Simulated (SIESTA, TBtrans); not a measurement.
# Green-function transport: 13 atomic layers of Si(001), Si-terminated, between Fe(100) leads (relaxed at zero bias, lead layers held), part 2 of 3

A study of how the conductance of 13 atomic layers of Si(001), Si-terminated, between Fe(100) leads (relaxed at zero bias, lead layers held) changes with the level of theory. The current runs along the third cell vector; the first and last atoms are layers of the leads.

SIESTA 5.4.2 and TBtrans 5.4.2; PBE, numerical atomic orbitals (DZP), PseudoDojo norm-conserving files converted to PSML; other levels are named step by step (the session's first sound run).

So far. Step 2 (Relaxing the channel): The path lists 8 of the run's 9 geometries; the energy of the last one is missing from the table. From the first geometry to the last the energy changes by -0.391 eV. Step 3 (The electrode): SIESTA lists orbital radii in bohr. The longest on the lead's atoms, 6.58 bohr, is 3.48 Å, so two such orbitals overlap up to 6.96 Å; the nearest atoms of layers two apart are 10.11 Å apart. The projectors of the pseudopotentials let the Hamiltonian reach a little farther than the overlap.

### 4. The junction at zero bias, case PBE, DZP, periodic

This step: PBE, numerical atomic orbitals (DZP), PseudoDojo norm-conserving files converted to PSML; periodic run of the junction (SIESTA 5.4.2).

System of this step: 13 atomic layers of Si(001), Si-terminated, between Fe(100) leads as built, then relaxed. The cell holds 47 atoms: 34 Fe and 13 Si. Cell: a = 4.002 Å, b = 4.002 Å, c = 41.567 Å, α = 90.0°, β = 90.0°, γ = 90.0°. Regions: left electrode layer, 12 atoms (12 Fe); scattering region, 23 atoms (10 Fe and 13 Si); right electrode layer, 12 atoms (12 Fe). The structure's axis is c.

The junction runs as a periodic cell, and its Hamiltonian is saved for the transmission.

Input file DEV.fdf:

```
SystemLabel DEV
NumberOfAtoms 47
NumberOfSpecies 2
%block ChemicalSpeciesLabel
  1 26 Fe
  2 14 Si
%endblock ChemicalSpeciesLabel
LatticeConstant 1.0 Ang
%block LatticeVectors
  4.002224 0.000000 0.000000
  0.000000 4.002224 0.000000
  0.000000 0.000000 41.567281
%endblock LatticeVectors
AtomicCoordinatesFormat Ang
%block AtomicCoordinatesAndAtomicSpecies
  0.000000 0.000000 0.707500 1
  2.001112 2.001112 0.707500 1
  2.001112 0.000000 2.122500 1
  0.000000 2.001112 2.122500 1
  0.000000 0.000000 3.537500 1
  2.001112 2.001112 3.537500 1
  2.001112 0.000000 4.952500 1
  0.000000 2.001112 4.952500 1
  0.000000 0.000000 6.367500 1
  2.001112 2.001112 6.367500 1
  2.001112 0.000000 7.782500 1
  0.000000 2.001112 7.782500 1
  -0.000000 -0.000000 9.237310 1
  2.001112 2.001112 9.236969 1
  2.001112 -0.000000 10.719621 1
  -0.000000 2.001112 10.641091 1
  0.000000 -0.000000 11.956642 2
  2.001112 0.000000 13.356126 2
  2.001112 2.001112 14.702512 2
  -0.000000 2.001112 16.061775 2
  0.000000 -0.000000 17.408567 2
  2.001112 0.000000 18.746378 2
  2.001112 2.001112 20.076193 2
  -0.000000 2.001112 21.406037 2
  0.000000 0.000000 22.743944 2
  2.001112 0.000000 24.090877 2
  2.001112 2.001112 25.450343 2
  -0.000000 2.001112 26.795830 2
  0.000000 -0.000000 28.195574 2
  2.001112 0.000000 29.511040 1
  -0.000000 2.001112 29.421790 1
  0.000000 0.000000 30.901821 1
  2.001112 2.001112 30.910345 1
  2.001112 0.000000 32.335502 1
  0.000000 2.001112 32.349744 1
  0.000000 0.000000 33.784781 1
  2.001112 2.001112 33.784781 1
  2.001112 0.000000 35.199781 1
  0.000000 2.001112 35.199781 1
  0.000000 0.000000 36.614781 1
  2.001112 2.001112 36.614781 1
  2.001112 0.000000 38.029781 1
  0.000000 2.001112 38.029781 1
  0.000000 0.000000 39.444781 1
  2.001112 2.001112 39.444781 1
  2.001112 0.000000 40.859781 1
  0.000000 2.001112 40.859781 1
%endblock AtomicCoordinatesAndAtomicSpecies
%block DM.InitSpin
  1 2.50
  2 2.50
  3 2.50
  4 2.50
  5 2.50
  6 2.50
  7 2.50
  8 2.50
  9 2.50
  10 2.50
  11 2.50
  12 2.50
  13 2.50
  14 2.50
  15 2.50
  16 2.50
  30 2.50
  31 2.50
  32 2.50
  33 2.50
  34 2.50
  35 2.50
  36 2.50
  37 2.50
  38 2.50
  39 2.50
  40 2.50
  41 2.50
  42 2.50
  43 2.50
  44 2.50
  45 2.50
  46 2.50
  47 2.50
%endblock DM.InitSpin
XC.Functional GGA
XC.Authors PBE
PAO.BasisSize DZP
PAO.EnergyShift 0.01 Ry
PAO.SplitNorm 0.15
Mesh.Cutoff 300 Ry
ElectronicTemperature 300 K
Spin polarized
MaxSCFIterations 200
SCF.MustConverge true
SCF.DM.Tolerance 0.0001
SCF.H.Tolerance 0.001 eV
SCF.Mixer.Method Pulay
SCF.Mixer.Weight 0.05
SCF.Mixer.History 10
WriteMullikenPop 1
%block kgrid.MonkhorstPack
  6 0 0 0.0
  0 6 0 0.0
  0 0 2 0.0
%endblock kgrid.MonkhorstPack
%block TS.Elecs
  Left
  Right
%endblock TS.Elecs
%block TS.Elec.Left
  HS ELEC.TSHS
  DM-init bulk
  chemical-potential Left
  semi-inf-direction -A3
  electrode-position 1
  bulk true
  Eta 0.0001 eV
  Out-of-core true
  tbt.Out-of-core false
%endblock TS.Elec.Left
%block TS.Elec.Right
  HS ELEC.TSHS
  DM-init bulk
  chemical-potential Right
  semi-inf-direction +A3
  electrode-position end -1
  bulk true
  Eta 0.0001 eV
  Out-of-core true
  tbt.Out-of-core false
%endblock TS.Elec.Right
%block TS.ChemPots
  Left
  Right
%endblock TS.ChemPots
%block TS.ChemPot.Left
  mu V/2
  contour.eq
    begin
      C-Left
      T-Left
    end
%endblock TS.ChemPot.Left
%block TS.Contour.C-Left
  part circle
  from -110.0 eV + V/2 to -10 kT + V/2
  points 40
  method g-legendre
%endblock TS.Contour.C-Left
%block TS.Contour.T-Left
  part tail
  from prev to inf
  points 10
  method g-fermi
%endblock TS.Contour.T-Left
%block TS.ChemPot.Right
  mu -V/2
  contour.eq
    begin
      C-Right
      T-Right
    end
%endblock TS.ChemPot.Right
%block TS.Contour.C-Right
  part circle
  from -110.0 eV - V/2 to -10 kT - V/2
  points 40
  method g-legendre
%endblock TS.Contour.C-Right
%block TS.Contour.T-Right
  part tail
  from prev to inf
  points 10
  method g-fermi
%endblock TS.Contour.T-Right
TS.Elecs.Neglect.Principal true
TS.Contours.Eq.Pole 2.5 eV
%block TS.Contours.nEq
  neq
%endblock TS.Contours.nEq
%block TS.Contour.nEq.neq
  part line
  from -|V|/2 - 5 kT to |V|/2 + 5 kT
  delta 0.02 eV
  method mid-rule
%endblock TS.Contour.nEq.neq
Diag.ParallelOverK true
SaveElectrostaticPotential true
DM.UseSaveDM true
SolutionMethod diagon
TS.HS.Save true
```

The run is started by

```sh
OMP_NUM_THREADS=1 mpirun -n 8 siesta DEV.fdf > periodic.scf0.out
```

Output:

```text
[set-up: chosen lines alone; mixer, timer, moment and ruler lines and repeats of a warning are left out throughout]
                           *  WELCOME TO SIESTA  *
reinit: Reading from file DEV.fdf
reinit: System Label: DEV
Semicore shell(s) with  8 electrons included in the valence for Fe
# WARNING: This information might be incomplete!
siesta: System type = bulk
initatomlists: Number of atoms, orbitals, and projectors:     47   815   846
redata: Spin configuration                          = collinear
redata: Mesh Cutoff                                 =   300.0000 Ry
redata: Max. number of SCF Iter                     =      200
Total number of electrons:   596.000000
siesta: k-grid: Number of k-points = 46
Attempting to read DM from file... Failed...
InitMesh: MESH = 48 x 48 x 450 = 1036800
InitMesh: Mesh cutoff (required, used) =   300.000   323.910 Ry
[...]
iscf     Eharris(eV)        E_KS(eV)     FreeEng(eV)     dDmax    Ef(eV) dHmax(eV)
   scf:    1  -113738.643326  -116236.886668  -116237.002368  0.728744 -2.445001217.624816
   scf:    2   312915.825624    18946.490490    18946.411184  1.007957 -5.853204**********
   scf:    3   -46261.966405  -110164.447042  -110164.573054  1.059460 -3.338998647.432523
   scf:    4  -115714.226798  -116783.123574  -116783.201251  0.635420 -3.340919193.208872
   scf:    5  -116562.916562  -117090.879148  -117090.956674  0.211859 -3.374748126.171372
   scf:    6  -117358.637692  -117338.822150  -117338.913045  0.180790 -3.457295 28.350948
   scf:    7  -117299.725607  -117359.547481  -117359.627626  0.111664 -3.855572 34.318941
   scf:    8  -117368.479666  -117375.899003  -117375.980552  0.105637 -3.959950 35.590144
   scf:    9  -117386.392653  -117400.264485  -117400.365562  0.099238 -4.164334 19.421182
   scf:   10  -117389.690043  -117401.002658  -117401.105983  0.053477 -4.358473 31.671756
   scf:   11  -117420.668493  -117414.046848  -117414.152340  0.047188 -4.492735 19.008346
   scf:   12  -117421.962879  -117420.248198  -117420.355249  0.028233 -4.510612  4.727314
[... 41 further cycles ...]
   scf:   54  -117421.118863  -117421.118833  -117421.224118  0.000619 -4.529671  0.004848
   scf:   55  -117421.118831  -117421.118832  -117421.224119  0.000129 -4.529708  0.001937
   scf:   56  -117421.118834  -117421.118833  -117421.224120  0.000063 -4.529660  0.001860
   scf:   57  -117421.118831  -117421.118832  -117421.224121  0.000130 -4.529662  0.001875
   scf:   58  -117421.118833  -117421.118833  -117421.224121  0.000015 -4.529663  0.001114
   scf:   59  -117421.118831  -117421.118832  -117421.224121  0.000070 -4.529677  0.001961
   scf:   60  -117421.118831  -117421.118831  -117421.224121  0.000063 -4.529697  0.001650
   scf:   61  -117421.118836  -117421.118834  -117421.224122  0.000065 -4.529713  0.001856
   scf:   62  -117421.118835  -117421.118834  -117421.224122  0.000032 -4.529708  0.001532
   scf:   63  -117421.118842  -117421.118838  -117421.224122  0.000112 -4.529690  0.001176
   scf:   64  -117421.118845  -117421.118841  -117421.224123  0.000106 -4.529673  0.000845
   scf:   65  -117421.118842  -117421.118842  -117421.224123  0.000021 -4.529672  0.000914
SCF Convergence by DM+H criterion
max |DM_out - DM_in|         :     0.0000208060
max |H_out - H_in|      (eV) :     0.0009137088
SCF cycle converged after 65 iterations
[...]
siesta: E_KS(eV) =          -117421.1188
[...]
Max    0.251721    constrained
[...]
[... cut ...]
[...]
siesta: Final energy (eV):
siesta:  Band Struct. =  -20226.426854
siesta:       Kinetic =   53849.014527
siesta:       Hartree =  797327.261723
siesta:         Edftu =       0.000000
siesta:       Eso     =       0.000000
siesta:    Ext. field =       0.000000
siesta:         Exch. =  -16042.546806
siesta:         Corr. =    -957.858816
siesta:     Bulk bias =       0.000000
siesta:   Exch.-corr. =  -17000.405623
siesta:  Ion-electron =-1651640.050358
siesta:       Ion-ion =  700043.060889
siesta:       Ekinion =       0.000000
siesta: D3 dispersion =       0.000000
siesta:         Total = -117421.118842
siesta:         Fermi =      -4.529672
[...]
WARNING: BASIS_ENTHALPY and BASIS_HARRIS_ENTHALPY files are deprecated. They will be removed in future releases.
[...]
Job completed
Job completed
```

Elapsed: 42 min, on 8 MPI ranks of AMD EPYC 7R43, shared host; peak memory 3.1 GiB.

Numbers from this step:

- free energy: -117421.2241 eV
- Fermi energy: -4.530 eV
- orbitals: 815

Mulliken moment by element, in μB:

```tsv
element	atoms	mean	spread (r.m.s.)	least	largest
Fe	34	2.29	0.09	2.21	2.50
Si	13	-0.03	0.07	-0.20	0.02
```

The atoms farthest from the mean of their element:

```tsv
atom	x, y, z (Å)	Mulliken moment (μB)
Fe13	0.00, 0.00, 9.24	2.50
Fe32	0.00, 0.00, 30.90	2.48
Fe16	0.00, 2.00, 10.64	2.45
Si29	0.00, 0.00, 28.20	-0.20
Si17	0.00, 0.00, 11.96	-0.19
Fe30	2.00, 0.00, 29.51	2.44
Fe14	2.00, 2.00, 9.24	2.41
Fe34	2.00, 0.00, 32.34	2.40
```

This run is periodic; the leads' self-energies come in only at the next step.

### 5. Transmission at zero bias, case PBE, DZP, periodic

This step: PBE, numerical atomic orbitals (DZP), PseudoDojo norm-conserving files converted to PSML; Hamiltonian of the periodic cell between leads' self-energies (TBtrans 5.4.2).

T(E) comes from the Green function of the saved Hamiltonian with both leads attached, energy by energy.

Input file TBT.fdf:

```
TS.Voltage 0 eV
TBT.HS DEV.TSHS
%block TBT.k
  8 0 0 0.0
  0 8 0 0.0
  0 0 1 0.0
%endblock TBT.k
%block TBT.Contour.line
  from -1.02 eV to 1.02 eV
  delta 0.04 eV
  method mid-rule
%endblock TBT.Contour.line
TBT.T.Bulk true
TBT.DOS.Gf true
TBT.T.Eig 3
TBT.Elecs.Eta 0.0001 eV
%include DEV.fdf
```

The run is started by

```sh
OMP_NUM_THREADS=1 mpirun -n 8 tbtrans TBT.fdf > periodic.tbt0.out
```

Output:

```text
[set-up: chosen lines alone; mixer, timer, moment and ruler lines and repeats of a warning are left out throughout]
                           *  WELCOME TO TBtrans  *
reinit: Reading from file TBT.fdf
reinit: System Label: DEV
tbt: Number of transport k-points = 34
tbt: Electronic temperature (reference)             =  300.0000 K
tbt: No applied bias
tbt:           >> Electrodes <<
tbt: >> Left
tbt:   Chemical shift                               =    0.000000 eV
tbt:   Electronic temperature                       =  300.000000 K
tbt:   Electrode self-energy imaginary Eta          =  0.1000E-03 eV
tbt: >> Right
tbt:   Chemical shift                               =    0.000000 eV
tbt:   Electronic temperature                       =  300.000000 K
tbt:   Electrode self-energy imaginary Eta          =  0.1000E-03 eV
ts:              >> TBtrans contour <<
 Left principal cell is perfect!
 Right principal cell is perfect!
Region (23): [A]-device
  [ 13 -- 35 ]
  [ 1 -- 12 ]
  [ 13 -- 19 ]
  [ 36 -- 47 ]
  [ 29 -- 35 ]
Region (4): [TRI] device region
tbt: [memory] sum of electrode and sparse: 21.983 MB
tbt: Estimated file size of DEV.TBT_UP.nc: 5.440 MB
[...]
Currents (ensure entire Fermi function window):
Left -> Right, V [V] / I [A]:  0.00000     V /  0.00000     A
Left -> Right, V [V] / P [W]:  0.00000     V /  0.00000     W
[...]
tbt: Estimated file size of DEV.TBT_DN.nc: 5.440 MB
[...]
Currents (ensure entire Fermi function window):
Left -> Right, V [V] / I [A]:  0.00000     V /  0.00000     A
Left -> Right, V [V] / P [W]:  0.00000     V /  0.00000     W
```

The job ended after 16 min (8 MPI ranks; peak memory 0.71 GiB).

This step gave:

```
transmission of spin up   : 0.01185
transmission of spin down : 0.07520
open channels, spin up    : 4.151
open channels, spin down  : 1.904
conductance               : 0.02617 G₀
conductance per area      : 1.27e13 S/m²
```

Each spin. The transmission by energy, zero at the Fermi level:

```tsv
energy (eV)	up	down
-1.000	0.190	0.106
-0.920	0.270	0.162
-0.880	0.273	0.155
-0.800	0.234	0.130
-0.720	0.178	0.151
-0.640	0.137	0.103
-0.600	0.119	0.0631
-0.520	0.0828	0.0279
-0.440	0.0559	0.0229
-0.360	0.0382	0.0275
-0.320	0.0334	0.0131
-0.240	0.0318	0.00707
-0.160	0.0174	0.00569
-0.120	0.0135	0.0195
-0.040	0.0125	0.0562
0.000	0.0118	0.0752
0.040	0.0110	0.0101
0.120	0.0108	0.00447
0.160	0.0187	0.0116
0.240	0.0151	0.0192
0.320	0.0115	0.00350
0.360	0.0106	0.00664
0.440	0.0124	0.00246
0.520	0.0450	0.0296
0.600	0.0186	0.0465
0.640	0.0206	0.0394
0.720	0.0221	0.0335
0.800	0.0714	0.0527
0.880	0.0879	0.0604
0.920	0.0704	0.0659
1.000	0.0877	0.0878
```

At the mean Fermi level; k in fractions of b1, b2. Transmission by k, spin up:

```tsv
k1	k2	weight	t
-0.375	0	0.03125	0.01698
-0.25	0	0.03125	0.01576
-0.125	0	0.03125	0.05663
0	0	0.01562	0.2165
0.5	0	0.01562	0.01421
-0.375	0.125	0.03125	4.44e-4
-0.25	0.125	0.03125	0.00302
-0.125	0.125	0.03125	0.02233
0	0.125	0.03125	0.058
0.125	0.125	0.03125	0.02233
0.25	0.125	0.03125	0.00302
0.375	0.125	0.03125	4.44e-4
0.5	0.125	0.03125	3.48e-5
-0.375	0.25	0.03125	3.06e-4
-0.25	0.25	0.03125	0.003111
-0.125	0.25	0.03125	0.002809
0	0.25	0.03125	0.01736
0.125	0.25	0.03125	0.002809
0.25	0.25	0.03125	0.003111
0.375	0.25	0.03125	3.06e-4
0.5	0.25	0.03125	4.18e-4
-0.375	0.375	0.03125	3.04e-4
-0.25	0.375	0.03125	9.66e-5
-0.125	0.375	0.03125	4.29e-4
0	0.375	0.03125	0.01707
0.125	0.375	0.03125	4.29e-4
0.25	0.375	0.03125	9.66e-5
0.375	0.375	0.03125	3.04e-4
0.5	0.375	0.03125	0.004581
-0.375	0.5	0.03125	0.003679
-0.25	0.5	0.03125	4.01e-4
-0.125	0.5	0.03125	3.22e-5
0	0.5	0.01562	0.01362
0.5	0.5	0.01562	4.95e-4
```

Mulliken DOS an atom, spin up over height of the atomic layer and energy from the Fermi level.

Ten even steps from '0' (0.01 states/eV) to '9' (5.85 states/eV), each cell a mean:
```
000000000000000001
100000000000000003
100000000000000003
100000000000000002
100000000000000002
100000000000000002
100000000000000001
200000000000000001
200000000000000019
300000000000000005
200000000000000003
210000000000000003
210000000000000014
520000000000000015
520000000000000014
520000000000000115
630000000000000114
520000000000000113
520000000000000113
740000000000000123
630000000000000236
630000000000000236
```
Columns: height of the atomic layer (Å) from 9.24 to 32.3 (not evenly spaced); rows upwards: energy from the Fermi level (eV) from -1 to 1.

At the mean Fermi level; k in fractions of b1, b2. Transmission by k, spin down:

```tsv
k1	k2	weight	t
-0.375	0	0.03125	0.02728
-0.25	0	0.03125	0.001149
-0.125	0	0.03125	0.006518
0	0	0.01562	0.2964
0.5	0	0.01562	0.06065
-0.375	0.125	0.03125	5.64e-5
-0.25	0.125	0.03125	0.001659
-0.125	0.125	0.03125	0.9757
0	0.125	0.03125	0.005009
0.125	0.125	0.03125	0.9757
0.25	0.125	0.03125	0.001659
0.375	0.125	0.03125	5.64e-5
0.5	0.125	0.03125	0.004491
-0.375	0.25	0.03125	3.85e-5
-0.25	0.25	0.03125	0.001375
-0.125	0.25	0.03125	9.77e-5
0	0.25	0.03125	0.09607
0.125	0.25	0.03125	9.77e-5
0.25	0.25	0.03125	0.001375
0.375	0.25	0.03125	3.85e-5
0.5	0.25	0.03125	0.001046
-0.375	0.375	0.03125	6.68e-5
-0.25	0.375	0.03125	3.38e-5
-0.125	0.375	0.03125	0.001369
0	0.375	0.03125	0.03756
0.125	0.375	0.03125	0.001369
0.25	0.375	0.03125	3.38e-5
0.375	0.375	0.03125	6.68e-5
0.5	0.375	0.03125	0.02225
-0.375	0.5	0.03125	0.01221
-0.25	0.5	0.03125	6.31e-4
-0.125	0.5	0.03125	0.004934
0	0.5	0.01562	0.0902
0.5	0.5	0.01562	0.005392
```

Mulliken DOS an atom, spin down over height of the atomic layer and energy from the Fermi level.

log10 of the mean of each cell in states/eV. Values, 12 rows by 16 columns:
```
 0.5  0.2 -0.7 -1.0 -1.1 -1.0 -1.0 -1.0 -1.0 -1.0 -1.1 -1.1 -1.0 -0.4 -0.3  0.0
 0.4 -0.3 -0.9 -1.1 -1.3 -1.5 -1.5 -1.4 -1.5 -1.5 -1.3 -1.1 -1.0 -0.4 -0.5 -0.3
 0.8  0.4 -0.7 -1.0 -1.3 -1.4 -1.3 -1.3 -1.3 -1.4 -1.3 -1.0 -0.8 -0.4 -0.5 -0.3
 0.2 -0.1 -0.8 -1.1 -1.4 -1.5 -1.6 -1.5 -1.5 -1.5 -1.4 -1.1 -0.9 -0.4 -0.4  0.3
-0.1 -0.1 -0.8 -1.1 -1.4 -1.4 -1.4 -1.2 -1.4 -1.4 -1.4 -1.1 -0.8 -0.1 -0.2  1.4
-0.1  0.0 -0.7 -1.0 -1.4 -1.6 -1.8 -1.9 -1.9 -1.7 -1.4 -1.1 -0.8 -0.2 -0.3 -0.2
 0.3  0.2 -0.6 -0.9 -1.3 -1.5 -1.7 -1.8 -1.7 -1.5 -1.2 -0.9 -0.6  0.0  0.0  0.5
 0.1 -0.2 -0.8 -1.1 -1.6 -1.8 -1.9 -2.0 -1.9 -1.7 -1.5 -1.2 -0.9 -0.4 -0.3 -0.1
 0.4  0.0 -0.8 -1.1 -1.4 -1.6 -1.7 -1.7 -1.7 -1.6 -1.4 -1.2 -0.9 -0.3 -0.2  0.0
 0.4  0.0 -0.8 -1.0 -1.2 -1.2 -1.3 -1.2 -1.3 -1.2 -1.2 -1.0 -0.8 -0.2 -0.1  0.2
 0.2 -0.1 -0.8 -0.9 -1.0 -1.1 -1.1 -1.1 -1.1 -1.1 -1.1 -1.0 -0.8 -0.2  0.0  0.2
 0.2  0.0 -0.7 -0.9 -0.9 -0.9 -0.9 -0.9 -0.9 -0.9 -0.9 -0.9 -0.7 -0.1  0.0  0.2
```
Columns: height of the atomic layer (Å) from 9.24 to 32.3 (not evenly spaced); rows upwards: energy from the Fermi level (eV) from -1 to 1.

Each spin. Open channels of the lead against energy, zero at the Fermi level:

```tsv
energy (eV)	up	down
-1.000	5.86	4.54
-0.920	5.67	4.90
-0.880	5.58	5.72
-0.800	5.20	5.10
-0.720	4.96	5.23
-0.640	5.02	5.47
-0.600	4.90	5.10
-0.520	4.71	3.98
-0.440	4.46	3.67
-0.360	4.28	3.36
-0.320	4.28	3.04
-0.240	4.59	2.40
-0.160	4.21	2.09
-0.120	4.34	2.03
-0.040	3.96	1.90
0.000	4.15	1.90
0.040	4.03	1.84
0.120	3.17	1.78
0.160	2.86	1.47
0.240	2.23	1.34
0.320	2.24	1.47
0.360	2.02	1.47
0.440	1.95	1.66
0.520	2.17	1.81
0.600	2.17	2.31
0.640	2.17	2.31
0.720	2.17	2.31
0.800	2.17	2.56
0.880	2.17	2.81
0.920	2.17	3.18
1.000	2.17	3.99
```

Each spin; device region. The density of states by energy, zero at the Fermi level; read off at these points; values in states/eV:

```tsv
energy (eV)	up	down
-1.000	27.3	13.6
-0.920	30.6	15.8
-0.800	27.6	14.4
-0.720	18.9	13.9
-0.600	20.2	14.6
-0.520	23.0	14.5
-0.440	24.0	12.1
-0.320	17.1	9.81
-0.280	25.6	8.58
-0.240	20.0	8.07
-0.160	13.1	10.7
-0.040	11.1	28.9
0.000	10.7	15.6
0.040	10.8	8.35
0.160	16.1	7.19
0.240	22.5	223
0.320	6.93	10.2
0.440	6.79	7.88
0.520	7.41	16.9
0.600	6.64	19.1
0.720	7.56	9.66
0.800	7.87	10.2
0.920	6.50	19.5
1.000	5.83	18.6
```

Eigenchannel transmission against energy, zero at the Fermi level:

```tsv
energy (eV)	channel 1 up	channel 2 up	channel 3 up	channel 1 down	channel 2 down	channel 3 down
-1.000	0.154	0.0270	0.00935	0.0918	0.0146	3.4e-5
-0.920	0.177	0.0696	0.0237	0.145	0.0165	3.5e-5
-0.840	0.161	0.0766	0.0204	0.115	0.0228	3.1e-5
-0.760	0.151	0.0353	0.0168	0.107	0.0306	3.1e-5
-0.680	0.129	0.0170	0.0104	0.120	0.0224	3.3e-5
-0.600	0.102	0.00991	0.00713	0.0542	0.00890	4.5e-5
-0.520	0.0707	0.00722	0.00495	0.0245	0.00343	3.3e-5
-0.440	0.0462	0.00607	0.00358	0.0214	0.00148	3.3e-5
-0.360	0.0302	0.00522	0.00279	0.0267	7.1e-4	3.1e-5
-0.280	0.0365	0.00445	0.00228	0.00745	4.7e-4	2.6e-5
-0.200	0.0168	0.00383	0.00190	0.00638	4.4e-4	2.2e-5
-0.120	0.00876	0.00319	0.00157	0.0190	4.9e-4	2.3e-5
-0.040	0.00922	0.00273	5.5e-4	0.0554	6.3e-4	1.5e-4
0.000	0.00890	0.00247	4.7e-4	0.0743	7.4e-4	1.2e-4
0.040	0.00845	0.00215	4.1e-4	0.00946	4.8e-4	1.1e-4
0.120	0.00888	0.00164	3.0e-4	0.00425	2.2e-4	5.0e-6
0.200	0.00963	0.00116	2.7e-5	0.00961	1.3e-4	5.0e-5
0.280	0.0117	0.00138	1.9e-4	0.00206	9.3e-5	8.8e-5
0.360	0.00916	0.00147	4.7e-7	0.00647	8.6e-5	7.4e-5
0.440	0.0110	0.00136	4.8e-7	0.00229	9.3e-5	6.7e-5
0.520	0.0424	0.00245	1.0e-4	0.0295	7.7e-5	4.5e-5
0.600	0.0156	0.00288	1.3e-4	0.0464	8.6e-5	4.5e-5
0.680	0.0202	0.00331	1.8e-4	0.0345	9.1e-5	5.3e-5
0.760	0.0390	0.00380	1.8e-4	0.0359	1.2e-4	5.9e-5
0.840	0.0676	0.00406	1.8e-4	0.0504	2.0e-4	8.3e-5
0.920	0.0630	0.00724	1.8e-4	0.0653	4.6e-4	1.1e-4
1.000	0.0783	0.00925	1.8e-4	0.0867	8.8e-4	2.1e-4
```

The conductance is 0.0262 G0. That is a thermal mean; T at the Fermi level itself gives 0.0435 G0, and T(E) is not smooth near it. The layers next to the electrodes carry up to 3.3 times the density of states of their neighbours, as a mean over the energy window, which a clean join to the bulk electrodes would not give, so these densities of states aren't the junction's own. In two junctions of this kind that were run again with their own Hamiltonian in the electrode layers, the excess vanished and the conductance moved by 4 and 5 % (one of them with a smaller broadening too); single k-points can move more. One point of the energy grid, at -0.00 eV, carries about 57 % of the thermally weighted sum, so the grid doesn't resolve T(E) there and the value is uncertain. By hand: With G0 = 2e²/h = 77.48 µS, G = 0.0262 × 77.48 µS = 2.03 µS, a resistance of 493 kΩ a cell. Per area that is a resistance of 0.0790 Ω µm². The largest transmission for spin up lies at normal incidence, 0.22. The largest transmission for spin down lies at k = (-0.12, 0.12), 0.98.

(Part 2 of 3 ends here.)

[Logs are printed without paths, hosts, clocks, repeated set-up lines and the standing remarks that a program may print on its own settings, such as how far it seeks lower states.]

[Hosts, paths, dates, database ids (printed as entryN), source tags and the programs' standing remarks are cut or masked in the printed files.]

[The hand estimate by Mott's formula is printed only where it lies within 25 % of the full integral.]
